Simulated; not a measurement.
# B on Nb(110): change of the work function

Wanted: Δφ(θ) for B/Nb(110), starting from the hollow site.

Program: an electronic-structure code. Level of theory: plane-wave DFT, PBE, built-in PAW. Results are calculated unless marked as measured.

### 1. Set-up

The cell holds 4 atoms: 4 Nb. Cell: a = 2.858 Å, b = 2.858 Å, c = 25.000 Å, α = 90.0°, β = 90.0°, γ = 70.5°. Vacuum lies along c.

### 2. The clean slab

The bare slab comes first, as the zero from which every change is counted. The two lowest layers are held at bulk places and the upper ones relax. The dipole correction removes the false field that a one-sided slab makes across the periodic vacuum, so each face gets a flat vacuum level of its own.

input.yaml

```yaml
crystal:
  lattice:
    - [2.3334523779, -1.65, 0.0]
    - [2.3334523779, 1.65, 0.0]
    - [0.0, 0.0, 25.0003571337]
  atoms:
    - { symbol: Nb, position: [0.0, 0.0, 0.3599948573] }
    - { symbol: Nb, position: [0.5, 0.5, 0.4533316191] }
    - { symbol: Nb, position: [0.0, 0.0, 0.5466683809] }
    - { symbol: Nb, position: [0.5, 0.5, 0.6400051427] }
kpoints:
  mp_grid: { grid: [12, 12, 1] }
hamiltonian:
  xc: pbe
scf:
  occupations: { method: fermi_dirac, width: 0.1 }
  convergence: { dr2_threshold: 1.0e-08 }
efield:
  axis: 3
  dipole_correction: true
  ramp_position: 0.97
  ramp_width: 0.06
relax:
  f_tol: 0.02
  max_steps: 60
  constraints: [{ sites: [0, 1] }]
output:
  write_potential: true
  write_density: true
  volumetric_format: npy
```

On the command line:

```
dft run input.yaml --threads 4 --pin off --max-ram 16384MiB --backend cpu --events-out ev --progress --plain --runs-dir out
```

Numbers of over 12 decimals in the logs are rounded to 6 here.

Output:

```text
Engine: dft, aarch64-unknown-linux-gnu
Pseudopotentials: kind: paw
Pseudopotential: Nb, paw, valence charge 13, recommended cutoff 420 eV (normal), Nb.paw
Functional definition: PBE
  parameter kappa = 0.804
  parameter beta = 0.066725
  exchange = pbe_x(kappa = kappa, mu = beta*pi^2/3)
  correlation = pbe_c(beta = beta)
Crystal: 4 atoms, lattice volume = 192.513 Å³
Basis set: ecut = 420 eV, 3769 PW (Γ), exchange–correlation on 40×40×360 points (8 copies of the dense FFT grid, shifted against one another)
Bands: 32, of which v1, the nominal top of the filled ones, is band 26 counted from 1 (25 counted from 0)
Symmetry: 4 space group operations
k-points: 43 of 144
Non-local potential: Nb, projectors of the file, l = 0: 3, l = 1: 2, l = 2: 2, l = 3: 1
PAW form: soft (Blöchl's): semilocal exchange-correlation on the pseudo side does not see the compensation charge
PAW one-centre angular grid: Nb, 590 points (default); XC on 64 Gauss nodes
Initial density: superposition of atomic densities (neutral atoms: chi_scale 0, normalization atom), corrected by the library's trained network
Initial wavefunctions: pseudopotential atomic-orbital guess
Functional: x = pbe(κ = 0.804, μ = 0.219515), c = pbe(β = 0.066725)
SCF iter   1: F=—  HF=-18207.315250 eV  |F-HF|=—  |Δ(HF+E_count)|=         —  Δρ=9.75e-3  dr2=3.31e0  ethr=1.77e-3  p=0.000 e·Å  D=2.85e-14 V/Å  ΔV_dip=-0.00 eV  dr2_dipole=3.46e-7  V_vac-E_F(+/−)=4.87/4.87 eV  ⟨swp⟩=7.8  Hψ=6620  notcnv=0
efield: sawtooth ramp at fractional position 0.9700 (set: `efield.ramp_position`, or a place that a band, a saddle search or an elastic batch's reference lends), width 0.0600; the density the first Hamiltonian is built on has a dipole p = 0.000 e·Å; the dipole correction subtracts the counter field D = 2.85e-14 V/Å, which shifts the + side's vacuum level by -0.00 eV against the − side's; the planar-averaged density in the ramp window peaks in size at 3.8e-6 e/Å³
preconditioner: auto → LDOS  [metal: Δε(μ)=0.022 eV  Ē_g=3.353 eV  σ=0.100 eV  W_gap=0.06  n_scr=16 (ndim 8)  ℏωp=12.0 eV  f_vac=0.550  D(μ)=4.82/eV (n_scr^D=16)  β→1.0]
SCF iter   2: F=—  HF=-18207.212039 eV  |F-HF|=—  |Δ(HF+E_count)|=   1.03e-1  Δρ=3.07e-3  dr2=1.93e-1  ethr=1.77e-3  p=-0.000 e·Å  D=-8.90e-6 V/Å  ΔV_dip=0.00 eV  dr2_dipole=7.29e-7  V_vac-E_F(+/−)=4.49/4.49 eV  ⟨swp⟩=2.1  Hψ=1844  notcnv=0
SCF iter   3: F=—  HF=-18207.208754 eV  |F-HF|=—  |Δ(HF+E_count)|=   3.28e-3  Δρ=5.93e-4  dr2=5.77e-3  ethr=3.70e-4  p=-0.000 e·Å  D=-3.40e-6 V/Å  ΔV_dip=0.00 eV  dr2_dipole=4.10e-8  V_vac-E_F(+/−)=4.55/4.55 eV  ⟨swp⟩=1.2  Hψ=1387  notcnv=0
SCF iter   4: F=—  HF=-18207.208629 eV  |F-HF|=—  |Δ(HF+E_count)|=   1.26e-4  Δρ=1.54e-4  dr2=7.62e-5  ethr=1.11e-5  p=0.000 e·Å  D=1.34e-7 V/Å  ΔV_dip=-0.00 eV  dr2_dipole=3.51e-10  V_vac-E_F(+/−)=4.53/4.53 eV  ⟨swp⟩=2.0  Hψ=1725  notcnv=0
SCF iter   5: F=—  HF=-18207.208643 eV  |F-HF|=—  |Δ(HF+E_count)|=   1.47e-5  Δρ=3.90e-5  dr2=6.01e-6  ethr=1.46e-7  p=0.000 e·Å  D=1.81e-7 V/Å  ΔV_dip=-0.00 eV  dr2_dipole=6.51e-11  V_vac-E_F(+/−)=4.53/4.53 eV  ⟨swp⟩=2.6  Hψ=2386  notcnv=0
SCF iter   6: F=—  HF=-18207.208496 eV  |F-HF|=—  |Δ(HF+E_count)|=   1.47e-4  Δρ=1.47e-5  dr2=2.08e-6  ethr=1.16e-8  p=-0.000 e·Å  D=-1.62e-7 V/Å  ΔV_dip=0.00 eV  dr2_dipole=6.95e-12  V_vac-E_F(+/−)=4.53/4.53 eV  ⟨swp⟩=3.0  Hψ=2770  notcnv=0
SCF iter   7: F=—  HF=-18207.208496 eV  |F-HF|=—  |Δ(HF+E_count)|=   1.30e-7  Δρ=4.32e-6  dr2=5.36e-8  ethr=4.00e-9  p=-0.000 e·Å  D=-7.89e-8 V/Å  ΔV_dip=0.00 eV  dr2_dipole=7.06e-14  V_vac-E_F(+/−)=4.53/4.53 eV  ⟨swp⟩=2.1  Hψ=1842  notcnv=0
SCF iter   8: F=-18207.208496 eV  HF=-18207.208496 eV  |F-HF|=1.09e-8  |Δ(HF+E_count)|=   6.18e-8  Δρ=1.14e-6  dr2=3.94e-9  ethr=1.92e-11  p=-0.000 e·Å  D=-4.82e-8 V/Å  ΔV_dip=0.00 eV  dr2_dipole=6.75e-14  V_vac-E_F(+/−)=4.53/4.53 eV  ⟨swp⟩=10.7  Hψ=10041  notcnv=0
SCF 1 converged in 8 iterations: F = -18207.208496 eV  dr2 = 3.94e-9
  greatest PAW one-centre occupation: 0.998 electrons in one spin orbital (limit 2), on the Nb atom at site 1 (counted from 0), in its partial waves of l = 0
relax step   1: F+E_penalty+E_count = -18207.20849629 eV  Δ(F+E_penalty+E_count) = +0.000e0 eV  max|allowed force component| = 3.894e-1 eV/Å  Δτ_max = 0.0000 Å  (8 SCF iters, accepted)
Initial density: handed on by an earlier stage of this run
Initial wavefunctions: those handed on with the density
iter 1 solved again at ethr=8.91e-4 eV; its pass at ethr=3.10e-3 eV (dr2=4.63e-1 eV) is discarded
SCF iter   1: F=—  HF=-18207.238086 eV  |F-HF|=—  |Δ(HF+E_count)|=         —  Δρ=7.19e-3  dr2=5.38e-1  ethr=8.91e-4  p=0.000 e·Å  D=2.41e-7 V/Å  ΔV_dip=-0.00 eV  dr2_dipole=3.75e-2  V_vac-E_F(+/−)=4.55/4.55 eV  ⟨swp⟩=1.5  Hψ=5041  notcnv=0
efield: sawtooth ramp at fractional position 0.9700 (set: `efield.ramp_position`, or a place that a band, a saddle search or an elastic batch's reference lends), width 0.0600; the density the first Hamiltonian is built on has a dipole p = 0.000 e·Å; the dipole correction subtracts the counter field D = 2.41e-7 V/Å, which shifts the + side's vacuum level by -0.00 eV against the − side's; the planar-averaged density in the ramp window peaks in size at 1.7e-6 e/Å³
eigensolver tolerance schedule calibrated: the retry pair's looser diagonalisation under-reported the residual by θ = 0.14 (0.26/decade); ethr = c·dr2/N_el runs at the constant in force after the calibration composes with the one it found (an armed cap, an earlier calibration), c = 1.5e-2
preconditioner: auto → LDOS  [metal: Δε(μ)=0.018 eV  Ē_g=3.370 eV  σ=0.100 eV  W_gap=0.04  n_scr=16 (ndim 8)  ℏωp=12.0 eV  f_vac=0.554  D(μ)=5.21/eV (n_scr^D=16)  β→1.0]
SCF iter   2: F=—  HF=-18207.209043 eV  |F-HF|=—  |Δ(HF+E_count)|=   2.90e-2  Δρ=3.22e-3  dr2=5.71e-2  ethr=1.58e-4  p=0.007 e·Å  D=6.44e-3 V/Å  ΔV_dip=-0.16 eV  dr2_dipole=5.95e-4  V_vac-E_F(+/−)=4.37/4.53 eV  ⟨swp⟩=3.3  Hψ=2989  notcnv=0
SCF iter   3: F=—  HF=-18207.204924 eV  |F-HF|=—  |Δ(HF+E_count)|=   4.12e-3  Δρ=1.43e-3  dr2=1.52e-2  ethr=1.68e-5  p=0.003 e·Å  D=2.81e-3 V/Å  ΔV_dip=-0.07 eV  dr2_dipole=7.68e-6  V_vac-E_F(+/−)=4.46/4.54 eV  ⟨swp⟩=3.1  Hψ=2994  notcnv=0
SCF iter   4: F=—  HF=-18207.202553 eV  |F-HF|=—  |Δ(HF+E_count)|=   2.37e-3  Δρ=3.42e-4  dr2=7.98e-4  ethr=4.45e-6  p=0.004 e·Å  D=3.39e-3 V/Å  ΔV_dip=-0.08 eV  dr2_dipole=2.67e-7  V_vac-E_F(+/−)=4.44/4.53 eV  ⟨swp⟩=2.6  Hψ=2412  notcnv=0
SCF iter   5: F=—  HF=-18207.202529 eV  |F-HF|=—  |Δ(HF+E_count)|=   2.35e-5  Δρ=9.09e-5  dr2=2.93e-5  ethr=2.34e-7  p=0.004 e·Å  D=3.58e-3 V/Å  ΔV_dip=-0.09 eV  dr2_dipole=4.90e-7  V_vac-E_F(+/−)=4.44/4.53 eV  ⟨swp⟩=3.2  Hψ=2733  notcnv=0
SCF iter   6: F=—  HF=-18207.202389 eV  |F-HF|=—  |Δ(HF+E_count)|=   1.40e-4  Δρ=2.49e-5  dr2=4.44e-6  ethr=8.60e-9  p=0.004 e·Å  D=3.50e-3 V/Å  ΔV_dip=-0.09 eV  dr2_dipole=1.74e-6  V_vac-E_F(+/−)=4.44/4.53 eV  ⟨swp⟩=3.0  Hψ=2702  notcnv=0
SCF iter   7: F=—  HF=-18207.202390 eV  |F-HF|=—  |Δ(HF+E_count)|=   4.75e-7  Δρ=7.49e-6  dr2=1.67e-7  ethr=1.30e-9  p=0.004 e·Å  D=3.50e-3 V/Å  ΔV_dip=-0.09 eV  dr2_dipole=3.59e-9  V_vac-E_F(+/−)=4.44/4.53 eV  ⟨swp⟩=2.7  Hψ=2651  notcnv=0
SCF iter   8: F=-18207.202390 eV  HF=-18207.202390 eV  |F-HF|=1.21e-8  |Δ(HF+E_count)|=   1.49e-7  Δρ=1.97e-6  dr2=9.33e-9  ethr=2.94e-12  p=0.004 e·Å  D=3.48e-3 V/Å  ΔV_dip=-0.09 eV  dr2_dipole=2.89e-9  V_vac-E_F(+/−)=4.44/4.53 eV  ⟨swp⟩=8.0  Hψ=10634  notcnv=0
SCF 2 converged in 8 iterations: F = -18207.202390 eV  dr2 = 9.33e-9
  greatest PAW one-centre occupation: 0.998 electrons in one spin orbital (limit 2), on the Nb atom at site 2 (counted from 0), in its partial waves of l = 0
relax step   2: F+E_penalty+E_count = -18207.20238996 eV  Δ(F+E_penalty+E_count) = +6.106e-3 eV  max|allowed force component| = 5.460e-1 eV/Å  Δτ_max = 0.1121 Å  (8 SCF iters, rejected (line search))
SCF iter   1: F=—  HF=-18207.232312 eV  |F-HF|=—  |Δ(HF+E_count)|=         —  Δρ=3.81e-3  dr2=1.71e-1  ethr=2.81e-3  p=0.004 e·Å  D=3.48e-3 V/Å  ΔV_dip=-0.09 eV  dr2_dipole=1.74e-2  V_vac-E_F(+/−)=4.43/4.51 eV  ⟨swp⟩=3.3  Hψ=2664  notcnv=0
efield: sawtooth ramp at fractional position 0.9700 (set: `efield.ramp_position`, or a place that a band, a saddle search or an elastic batch's reference lends), width 0.0600; the density the first Hamiltonian is built on has a dipole p = 0.004 e·Å; the dipole correction subtracts the counter field D = 3.48e-3 V/Å, which shifts the + side's vacuum level by -0.09 eV against the − side's; the planar-averaged density in the ramp window peaks in size at 6.3e-7 e/Å³
preconditioner: auto → LDOS  [metal: Δε(μ)=0.008 eV  Ē_g=3.319 eV  σ=0.100 eV  W_gap=0.02  n_scr=16 (ndim 8)  ℏωp=12.0 eV  f_vac=0.550  D(μ)=5.23/eV (n_scr^D=16)  β→1.0]
SCF iter   2: F=—  HF=-18207.224856 eV  |F-HF|=—  |Δ(HF+E_count)|=   7.46e-3  Δρ=1.60e-3  dr2=1.23e-2  ethr=3.28e-4  p=0.001 e·Å  D=6.92e-4 V/Å  ΔV_dip=-0.02 eV  dr2_dipole=1.65e-4  V_vac-E_F(+/−)=4.51/4.53 eV  ⟨swp⟩=2.0  Hψ=2164  notcnv=0
SCF iter   3: F=—  HF=-18207.224244 eV  |F-HF|=—  |Δ(HF+E_count)|=   6.13e-4  Δρ=7.77e-4  dr2=4.90e-3  ethr=2.36e-5  p=0.002 e·Å  D=2.17e-3 V/Å  ΔV_dip=-0.05 eV  dr2_dipole=2.59e-4  V_vac-E_F(+/−)=4.47/4.53 eV  ⟨swp⟩=3.0  Hψ=2617  notcnv=0
SCF iter   4: F=—  HF=-18207.223479 eV  |F-HF|=—  |Δ(HF+E_count)|=   7.65e-4  Δρ=1.96e-4  dr2=2.48e-4  ethr=9.42e-6  p=0.002 e·Å  D=1.60e-3 V/Å  ΔV_dip=-0.04 eV  dr2_dipole=3.10e-5  V_vac-E_F(+/−)=4.49/4.53 eV  ⟨swp⟩=2.2  Hψ=1964  notcnv=0
SCF iter   5: F=—  HF=-18207.223472 eV  |F-HF|=—  |Δ(HF+E_count)|=   6.98e-6  Δρ=5.31e-5  dr2=1.59e-5  ethr=4.77e-7  p=0.001 e·Å  D=1.41e-3 V/Å  ΔV_dip=-0.04 eV  dr2_dipole=1.61e-7  V_vac-E_F(+/−)=4.49/4.53 eV  ⟨swp⟩=2.1  Hψ=1981  notcnv=0
SCF iter   6: F=—  HF=-18207.223476 eV  |F-HF|=—  |Δ(HF+E_count)|=   4.05e-6  Δρ=1.30e-5  dr2=6.58e-7  ethr=3.06e-8  p=0.002 e·Å  D=1.41e-3 V/Å  ΔV_dip=-0.04 eV  dr2_dipole=8.08e-8  V_vac-E_F(+/−)=4.49/4.53 eV  ⟨swp⟩=2.4  Hψ=2238  notcnv=0
SCF iter   7: F=—  HF=-18207.223328 eV  |F-HF|=—  |Δ(HF+E_count)|=   1.48e-4  Δρ=4.71e-6  dr2=9.91e-8  ethr=1.27e-9  p=0.001 e·Å  D=1.40e-3 V/Å  ΔV_dip=-0.04 eV  dr2_dipole=1.72e-8  V_vac-E_F(+/−)=4.49/4.53 eV  ⟨swp⟩=3.0  Hψ=2706  notcnv=0
SCF iter   8: F=-18207.223328 eV  HF=-18207.223328 eV  |F-HF|=7.40e-9  |Δ(HF+E_count)|=   5.84e-8  Δρ=1.53e-6  dr2=8.89e-9  ethr=1.92e-11  p=0.001 e·Å  D=1.41e-3 V/Å  ΔV_dip=-0.04 eV  dr2_dipole=7.79e-10  V_vac-E_F(+/−)=4.49/4.53 eV  ⟨swp⟩=8.6  Hψ=10247  notcnv=0
SCF 3 converged in 8 iterations: F = -18207.223328 eV  dr2 = 8.89e-9
relax step   3: F+E_penalty+E_count = -18207.22332794 eV  Δ(F+E_penalty+E_count) = -1.483e-2 eV  max|allowed force component| = 4.453e-3 eV/Å  Δτ_max = 0.0537 Å  (8 SCF iters, accepted)
NSCF: frozen V_eff on 43 k-points
the search or the solves at the SCF's close seem to have found levels that the self-consistency loop had missed (the run counts 1). By its estimate they hold under 1e-12 electrons; where the run keeps them, the occupations were computed again with them
WARN: The output density's exchange-correlation potential varies sharply where the density is thin. Do not read a vacuum level from v_tot or v_xc, or from such a field of the output density. On a cell that repeats whose density bears no net charge and no dipole along the vacuum's axis use v_es (v_loc + v_h of the components); under efield.dipole_correction with no amplitude use v_es + v_field, which holds any externa [...]
SCF converged after 8 iterations
Free energy (F): -18207.223328 eV
Harris-Foulkes:  -18207.223328 eV  (|F-HF|=7.40e-9)
Internal energy: -18207.049194 eV  (E = F + TS)
E sigma→0 (E₀):  -18207.136261 eV
Entropy (-TS):   -0.174134 eV (-43.533 meV/atom)
Fermi energy:    4.006922 eV
Dipole field:    D = 0.001448 V/Å  (p = 0.001540 e·Å, saw-weighted, corrected)
Work function:   Φ+ = 4.4924 eV   Φ− = 4.5286 eV
Levels:          The Fermi level and band energies are counted from a zero that moves with the ramp; work functions are not
--- Per-component energies (eV) ---
  E_band       = -991.310328
  E_kinetic    = 1574.965990
  E_local      = -56308.310229  (includes V_loc(G=0)·N_el)
  E_nonlocal   = 481.684187
  E_hartree    = 27269.689687
  E_xc         = -699.311284
  E_vxc        = -847.940007  (∫ρ·V_xc dr)
  E_paw        = -12294.007992  (= ΣΔE_a)
  E_vpaw       = -431.089472  (= ΣTr[D̂ρ^β])
  E_aug_tail   = 0.000027  (compensation charges beyond the density's cutoff)
  E_efield     = 0.000001  (sawtooth field / dipole correction)
  E_vefield    = 0.000464  (∫n·V_field dr)
  E_ewald      = 21768.240419
  E_smearing   = -0.174134  (= −TS)
  E_closure    = -0.000000  (closes the sum)
  Σ components = -18207.223328   (vs F -18207.223328, Δ=0.00e0)
--- Forces (eV/Å), atoms counted from 1 ---
  atom   1  Nb     0.00000000     0.00000000     0.34062080
  atom   2  Nb     0.00000000     0.00000000    -0.33312820
  atom   3  Nb     0.00000000     0.00000000    -0.00306116
  atom   4  Nb     0.00000000     0.00000000    -0.00445260
  max |Σ_I F_I| component: 2.12e-5 eV/Å
--- Band table (eV; the first three rows and the last of 43) ---
  k-point 0: bands = [... 22 lower, 3.4466, 3.5123, 3.6764, 4.0611, 4.1727, 4.6389, 4.6520, 5.6784, ... 2 higher]
  k-point 1: bands = [... 22 lower, 3.4048, 3.4548, 3.6401, 4.0028, 4.2565, 4.3791, 4.7400, 5.2644, ... 2 higher]
  k-point 2: bands = [... 22 lower, 3.1785, 3.3530, 3.5747, 3.7357, 3.8698, 4.4583, 4.7888, 5.0334, ... 2 higher]
  k-point 42: bands = [... 22 lower, 2.6735, 3.3174, 3.8761, 5.5518, 5.7661, 6.0386, 6.2753, 6.6835, ... 2 higher]
--- Relaxed structure (3 steps of the walk, 2 accepted, 0 SCFs on fresh bases) ---
  F+E_penalty+E_count = -18207.22332794 eV   max|allowed force component| = 4.453e-3 eV/Å
  atoms:
    - { symbol: Nb, position: [0.0, 0.0, 0.359995] }
    - { symbol: Nb, position: [0.5, 0.5, 0.4533316191] }
    - { symbol: Nb, position: [0.0, 0.0, 0.547835] }
    - { symbol: Nb, position: [0.5, 0.5, 0.637856] }
```

The job ended after 18 s (4 threads of Arm Neoverse V1, shared host; peak memory 0.57 GiB).

The steps of the relaxation:

| step | energy less that of the first step (eV) | largest force component (eV/Å) |
| --- | --- | --- |
| 1 | 0.0000 | 0.3894 |
| 2 | 0.0061 | 0.5460 |
| 3 | -0.0148 | 0.0045 |

Relaxation step 2 was tried and not accepted.

The run keeps the 4 symmetry operations that it works with, so distortions that break them were not tested.

The atoms that moved most (Å):

```csv
atom,dx,dy,dz,length
Nb4,0.000,0.000,-0.054,0.054
Nb3,0.000,0.000,0.029,0.029
```

The relaxed structure:

```xyz
4
Lattice="2.3335 -1.6500 0.0000 2.3335 1.6500 0.0000 0.0000 0.0000 25.0004" Properties=species:S:1:pos:R:3
Nb    0.0000    0.0000    9.0000
Nb    2.3335    0.0000   11.3335
Nb    0.0000    0.0000   13.6961
Nb    2.3335    0.0000   15.9466
```

This step gave:

```yaml
energy_at_zero_smearing: -18207.1363 eV
work_function_upper_face: 4.492 eV
work_function_lower_face: 4.529 eV
dipole_along_the_normal: 0.001540 e·Å
step_between_the_vacuum_levels: -0.03620 eV
```

Running mean over 2.333 Å of the planar mean; the ramp of the sawtooth is left out. Electron's electrostatic potential energy less the Fermi level against z:

```
z (Å)  electron's electrostatic potential energy less the Fermi level (eV)
    4                                                                 4.53
    5                                                                 4.51
    6                                                                 4.34
    7                                                                 2.78
    8                                                                -5.88
    9                                                                -11.0
   10                                                                -11.0
   11                                                                -10.9
   12                                                                -10.8
   13                                                                -10.7
   14                                                                -11.2
   15                                                                -11.8
   16                                                                -11.1
   17                                                                -5.33
   18                                                                 2.95
   19                                                                 4.33
   20                                                                 4.48
   21                                                                 4.49
```

The relaxation took 3 steps and lowered the energy by 0.015 eV; the largest force on the free atoms ends at 0.0045 eV/Å.

The work function of the upper face is 4.49 eV.

(Part 1 of 4 ends here.)

[Logs are printed without paths, hosts, clocks, repeated set-up lines and the standing remarks that a program may print on its own settings, such as how far it seeks lower states.]

[Hosts, paths, dates, database ids (printed as entryN), source tags and the programs' standing remarks are cut or masked in the printed files.]

[Maps of the electrostatic potential energy from the program leave out the sawtooth potential of an applied field or a dipole correction, so their vacuum need not be flat; planar profiles and work functions include it.]
